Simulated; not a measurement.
Computed results, one entry a study.

```xyz
6
Lattice="5.306 0.000 0.000 -2.653 4.595 0.000 0.000 0.000 4.171" Properties=species:S:1:pos:R:3 pbc="T T T" subject="Al2CdOs3, from a guessed structure to a relaxed one" method="DFT, PBE, plane-wave PAW, files of the set soft_1, scalar-relativistic, no spin, cell and ions relaxed at zero pressure; PAW set soft_1 (and 1 further level or step)" program="unnamed code" settings_of_one_run="cutoff 420 eV, 6×6×9 k-mesh, Fermi-Dirac occupations, smearing width 0.05 eV, PAW set soft 1" cost="2 runs, 14 s in all on 4 threads of AMD EPYC 9B45 (Zen 5), shared host (the runs of this entry)" notes="Bands cross the Fermi level, so it is a metal or semimetal at this level. Spin-orbit coupling is left out, which can matter for elements this heavy. The runs have no spin, and magnetism wasn’t tested." space_group_relaxed="P6/mmm" conventional_cell="a = 5.306, b = 5.306, c = 4.171 Å; α = 90.0°, β = 90.0°, γ = 120.0°" volume_per_atom="16.95 Å³ (guess 13.55)"
Os   -1.327    2.298    2.085
Os    1.327    2.298    2.085
Os    2.653    0.000    2.085
Cd    0.000    0.000    0.000
Al    2.653    1.532    0.000
Al    0.000    3.063    0.000
```

[Logs are printed without paths, hosts, clocks, repeated set-up lines and the standing remarks that a program may print on its own settings, such as how far it seeks lower states.]

[Hosts, paths, dates, database ids (printed as entryN), source tags and the programs' standing remarks are cut or masked in the printed files.]
